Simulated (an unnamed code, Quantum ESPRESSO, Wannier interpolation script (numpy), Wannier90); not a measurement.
# Berry curvature and Hall response of free-standing square Co monolayer, spacing 3.0 A, part 3 of 3

Aim: the intrinsic anomalous Hall and Nernst conductivities of free-standing square Co monolayer, spacing 3.0 A, and how far they are converged.

Quantum ESPRESSO and Wannier90; PBE, plane waves, spinors with spin–orbit coupling; Wannier interpolation.

So far. Step 2 (Self-consistent run): The run ends ferromagnetic, in the typed pattern. Step 6 (A variant): The number of functions must equal the number of projections that were written, unless a subset of them is selected.

## (10) Berry-phase sums

Level of this step: Wannier interpolation of PBE plane-wave DFT on spinors with spin-orbit coupling, PseudoDojo norm-conserving fully relativistic potentials; rigid bands, intrinsic parts; majority spin along the axis (Wannier interpolation script (numpy)).

The Berry curvature peaks sharply where spin–orbit coupling splits states near the Fermi energy, so the sum is repeated on finer meshes, and a temperature smooths the occupation step.

A script takes Wannier90's subspace and gauge as they are, with no iterations of its own, and reads the exact spin matrices. Pairs of states closer than 0.02 eV are damped in the spin and orbital sums (the key broadening serves the optics alone). Meshes are rounded to multiples of the Wannier mesh, and the results are averaged over the point group, which imposes its zeros and equalities. The cell holds 14.0 Å along the normal, vacuum included. Logs give S/cm of that cell; tables and results give the sheet's conductance, and components with a current or field along the normal have no meaning. The axis is that of the majority spin, which the programs print as a positive magnetization.

berry.in reads:

```
seed = w
model = wannier90
reduce_mesh = true
fermi_energy = -2.26695
temperature = 200
threads = 2
electrons = 9
moments = -0.000 -0.000 2.140
meshes = 55 55 1  115 115 1  175 175 1
outer_window = -6.16 23.34
frozen_window = -6.16 0.73
broadening = 0.1
plane = -0.5 -0.5 -0.0  1 0 0  0 1 0
plane_points = 61
node_window = 0.2
node_mesh = 14
```

Started as:

```bash
$ python berry.py berry.in
```

Log:

```text
Wannier interpolation of Berry-phase quantities

 bands 81, functions 18, k-points 25 (5 5 1), neighbours 6
 states in the outer window: 76 to 80; frozen: 12 to 14
 subspace: Omega_I = 15.4787 A^2 [...]; least singular value of the projections 3.83e-01; [...]; share on the trial orbitals 0.9568
 total spread 25.0482 A^2
   n      centre (A)                     spread (A^2)
   1    0.0000    0.0000    7.0000     2.0990
   2    0.0000    0.0000    7.0000     2.1278
   3    0.0000    0.0000    7.0000     3.3148
   4    0.0000    0.0000    7.0000     3.0459
   5    0.0000    0.0000    7.0000     2.2194
   6    0.0000    0.0000    7.0000     2.3059
[...]
sums are averaged over 16 operations of the point group (8 with time reversal)
 Fermi level of the model for 9 electrons at 200 K: -2.2761 eV (-9 meV from the typed one)
 model ready after 1 s

 anomalous Hall conductivity at the Fermi level (S/cm)
   mesh            T = 0: yz          zx          xy    |  T: yz          zx          xy       seconds   points summed
   55   55    1          0.0         0.0       -82.8  |         0.0         0.0      -152.3       0.7      3025
  115  115    1          0.0         0.0      -221.4  |         0.0         0.0      -185.6       0.5      1950
  175  175    1          0.0         0.0      -172.4  |         0.0         0.0      -175.5       1.0      4275
 mesh 55 55 1: spin Hall z:xy x:yz y:zx    -114.6      -0.1       4.7; orbital     739.0     -59.2     556.4; Nernst   0.000   0.000   0.260
 mesh 115 115 1: spin Hall z:xy x:yz y:zx     -97.3      -0.1       1.7; orbital     730.9     -59.4     566.8; Nernst   0.000   0.000   0.037
 mesh 175 175 1: spin Hall z:xy x:yz y:zx    -100.5      -0.1       2.3; orbital     729.8     -59.3     558.4; Nernst   0.000   0.000   0.170
 largest part removed by the averaging on the shifted mesh 55 55 1 (noise of model and mesh): ahc 0, shc 1, ohc 44

 at the Fermi level, T = 200 K: states below 9.001, density of states 6.039 /eV a cell
 anomalous Nernst conductivity yz zx xy (A/(m K)):     0.000     0.000     0.170
 plasma energies xx yy zz (eV):    3.033    3.033    0.000
 spin moment of the model (muB):    0.000    0.000    2.171
 orbital moment about the atoms (muB):   0.0000   0.0000   0.2865
 spin Hall conductivity ((hbar/e) S/cm); rows current, columns field
   x         0.0        0.0        0.0
             0.0        0.0       -0.1
             0.0       -2.3        0.0
   y         0.0        0.0        0.1
             0.0        0.0        0.0
             2.3        0.0        0.0
   z         0.0     -100.5        0.0
           100.5        0.0        0.0
             0.0        0.0        0.0
 orbital (atom-centred) Hall conductivity ((hbar/e) S/cm); rows current, columns field
   x         0.0        0.0        0.0
             0.0        0.0      -59.3
             0.0     -558.4        0.0
   y         0.0        0.0       59.3
             0.0        0.0        0.0
           558.4        0.0        0.0
   z         0.0      729.8        0.0
          -729.8        0.0        0.0
             0.0        0.0        0.0
[...]
curvature map on 61 x 61 points: largest |Omega| x y z (A^2)        0.0        0.0      209.0

 touching points of neighbouring bands within 0.2 eV: 38 found (0 s; the search isn't exhaustive)
    k (fractional)              lower band  E-EF (eV)  Chern number
  -0.1993   0.2278   0.0000        9      -0.099 line or unresolved
   0.2278  -0.1993   0.0000        9      -0.099 line or unresolved
   0.2857   0.3055   0.0000       10       0.015 line or unresolved
  -0.4193  -0.0598   0.0000        8      -0.019 line or unresolved
  -0.0598  -0.4193   0.0000        8      -0.019 line or unresolved
  -0.3245  -0.2755   0.0000       10       0.022 line or unresolved
  -0.2755  -0.3245   0.0000       10       0.022 line or unresolved
   0.2344   0.1823   0.0000        9      -0.105 line or unresolved
   0.3031  -0.2874   0.0000       10       0.015 line or unresolved
  -0.2874   0.3031   0.0000       10       0.015 line or unresolved
  -0.2607   0.3708   0.0000        9       0.046 line or unresolved
   0.3708  -0.2607   0.0000        9       0.046 line or unresolved
  -0.2223  -0.2085   0.0000        9      -0.097 line or unresolved
  -0.2574  -0.3876   0.0000        9       0.054 line or unresolved
  -0.3876  -0.2574   0.0000        9       0.054 line or unresolved
  -0.3290  -0.3609   0.0000        8      -0.059 line or unresolved
   0.0827  -0.4214   0.0000        9       0.071 line or unresolved
  -0.4214   0.0827   0.0000        9       0.071 line or unresolved
   0.2481  -0.4908   0.0000        9       0.080 line or unresolved
  -0.4908   0.2481   0.0000        9       0.080 line or unresolved
   0.3112   0.2821   0.0000       10       0.017 line or unresolved
   0.2821   0.3112   0.0000       10       0.017 line or unresolved
  -0.0666  -0.2461   0.0000        9      -0.150 line or unresolved
  -0.2461  -0.0666   0.0000        9      -0.150 line or unresolved
   0.0422  -0.2466   0.0000        9      -0.156 line or unresolved
  -0.2466   0.0422   0.0000        9      -0.156 line or unresolved
  -0.3257   0.3703   0.0000        8      -0.057 line or unresolved
   0.3703  -0.3257   0.0000        8      -0.057 line or unresolved
   0.2666  -0.3510   0.0000       10       0.036 line or unresolved
  -0.3510   0.2666   0.0000       10       0.036 line or unresolved
  -0.2794   0.3491   0.0000       10       0.042 line or unresolved
   0.3491  -0.2794   0.0000       10       0.042 line or unresolved
  -0.1012  -0.4136   0.0000        9       0.010 line or unresolved
  -0.4136  -0.1012   0.0000        9       0.010 line or unresolved
   0.3182  -0.4367   0.0000        8      -0.044 line or unresolved
  -0.4367   0.3182   0.0000        8      -0.044 line or unresolved
   0.3182   0.4359   0.0000        8      -0.044 line or unresolved
   0.4359   0.3182   0.0000        8      -0.044 line or unresolved

 done after 4 s
```

Run time: 4.2 s. Hardware: 2 threads of Arm Neoverse V2, shared host; peak memory 0.13 GiB.

The model follows the run's bands within 1.5 eV of the Fermi energy to 15 meV r.m.s. and 89 meV at worst, inside the 50 and 400 meV that were set as limits.

On the meshes from coarse to fine the Hall conductance at 200 K reads -0.550, -0.671 and -0.634 e²/h. The last step changes it by about 6 %.

On the meshes from coarse to fine the spin Hall component z:xy at 200 K reads -0.414, -0.352 and -0.363 (hbar/e) e²/h. The last step changes it by about 3 %.

T = 200 K, mesh [175, 175, 1]. The anomalous Hall conductivity, xy by shift of the Fermi energy, zero at the neutral filling:

```csv
shift of the Fermi energy (eV),"anomalous Hall conductivity, xy (e²/h)"
-1.50,-0.124
-1.40,-0.12
-1.35,-0.12
-1.25,-0.126
-1.20,-0.132
-1.10,-0.147
-1.00,-0.173
-0.95,-0.19
-0.85,-0.24
-0.75,-0.318
-0.70,-0.375
-0.60,-0.577
-0.55,-0.783
-0.45,-1.74
-0.35,-1.41
-0.30,-0.746
-0.20,-0.688
-0.10,-0.428
-0.05,-0.423
0.00,-0.634
0.05,-0.292
0.10,-0.107
0.20,0.753
0.30,1.68
0.35,2.12
0.45,0.974
0.55,0.404
0.60,0.309
0.70,0.207
0.75,0.177
0.85,0.133
0.95,0.104
1.00,0.093
1.10,0.073
1.20,0.061
1.25,0.056
1.35,0.049
1.40,0.048
1.50,0.049
```

T = 200 K, mesh [175, 175, 1]. The spin Hall conductivity, z:xy by shift of the Fermi energy, zero at the neutral filling:

| shift of the Fermi energy (eV) | spin Hall conductivity, z:xy ((hbar/e) e²/h) |
| --- | --- |
| -1.50 | 0.034 |
| -1.40 | 0.022 |
| -1.30 | 0.01 |
| -1.20 | -0.004 |
| -1.10 | -0.02 |
| -1.00 | -0.039 |
| -0.90 | -0.065 |
| -0.80 | -0.1 |
| -0.65 | -0.196 |
| -0.55 | -0.364 |
| -0.45 | -0.873 |
| -0.35 | -0.827 |
| -0.25 | -0.301 |
| -0.15 | -0.323 |
| -0.05 | -0.233 |
| 0.00 | -0.363 |
| 0.05 | -0.158 |
| 0.15 | 0.18 |
| 0.25 | 0.521 |
| 0.35 | 0.959 |
| 0.45 | 0.442 |
| 0.55 | 0.209 |
| 0.65 | 0.134 |
| 0.80 | 0.086 |
| 0.90 | 0.068 |
| 1.00 | 0.055 |
| 1.10 | 0.045 |
| 1.20 | 0.04 |
| 1.30 | 0.039 |
| 1.40 | 0.038 |
| 1.50 | 0.037 |

Sign(Ω) log10(1 + |Ω|/Å²), Ω along z of the filled states over k along [1.0, 0.0, 0.0] and k along [0.0, 1.0, 0.0].

Ten even steps from '0' (-0.64) to '9' (1.35), each cell a mean:
```
333334333355333333553333433333
333334333349644446943333433333
333333332223543345322233333333
433431133222221122222331134334
333320444333222222333444023333
333324554332222222233455423333
333223443222222222222344322333
443223332122333333221233322344
579122322133333333331223221975
347512222233333333332222215743
334312222233333333332222213433
334312222233333333332222213433
347512222233333333332222215743
579122322133333333331223221975
443223332122333333221233322344
333223443222222222222344322333
333324554332222222233455423333
333320444333222222333444023333
433431133222221122222331134334
333333332223543345322233333333
333334333349644446943333433333
333334333355333333553333433333
```
Columns: k along [1.0, 0.0, 0.0] from -0.5 to 0.5; rows upwards: k along [0.0, 1.0, 0.0] from -0.5 to 0.5.

## (11) Summary of results

```yaml
state: ferromagnetic
anomalous_hall_conductivity_at_200_k_sigma_xy: -0.634 e²/h
anomalous_nernst_conductivity_at_200_k: 0.24 nA/K, in doubt
spin_hall_conductivity_z_xy_spin_current_field_at_200_k: -0.363 (hbar/e) e²/h
wannier_functions: 18, miss along the path 15 meV r.m.s. near the Fermi energy
```

At 200 K the intrinsic Hall conductivity of the sheet is -0.634 e²/h (in doubt, see below). The spin Hall conductivity z:xy is -0.363 (hbar/e) e²/h. Within ±1.0 eV this spin Hall component is largest in size, about -0.99, with the Fermi energy shifted by -0.40 eV, and it changes sign in that range; away from zero shift the mesh wasn't checked. In doubt: the Hall value (on a common mesh the model from a second program gives 0.362 against -0.634 for one component), the Nernst value (not converged in the mesh) and the spin Hall value (on a common mesh the model from a second program gives 0.127 against -0.363 for one component). A shift of the Fermi energy by ±0.1 eV moves the largest component between -0.634 and -0.107 e²/h, so doping, disorder or another functional can change it much. The curvature is concentrated in small spots (up to 209 Å² on the map), which is why the sums need dense meshes. In the results only the spin Hall component with the spin along the moments is given; where spin–orbit splittings are small, it also hangs on the damping of close pairs (0.02 eV here). Only the intrinsic part is computed; wherever there are carriers, scattering adds side-jump and skew parts of either sign. The typed magnetic state was kept; it was not shown to be the lowest, and a real sample may order otherwise. The atoms were not relaxed.

[Logs and program files are shortened in this print: banners, set-up blocks, solver, clock and traceback lines can be left out without a mark of their own.]

[Logs are printed without paths, hosts, clocks, repeated set-up lines and the standing remarks that a program may print on its own settings, such as how far it seeks lower states.]

[Hosts, paths, dates, database ids (printed as entryN), source tags and the programs' standing remarks are cut or masked in the printed files.]

[Where a cell is said to come from a database of computed structures, the database is the Materials Project.]

[Lattice constants of own cells that a recipe calls measured were typed without a cited source.]

[This study's Quantum ESPRESSO runs used version 7.5.]
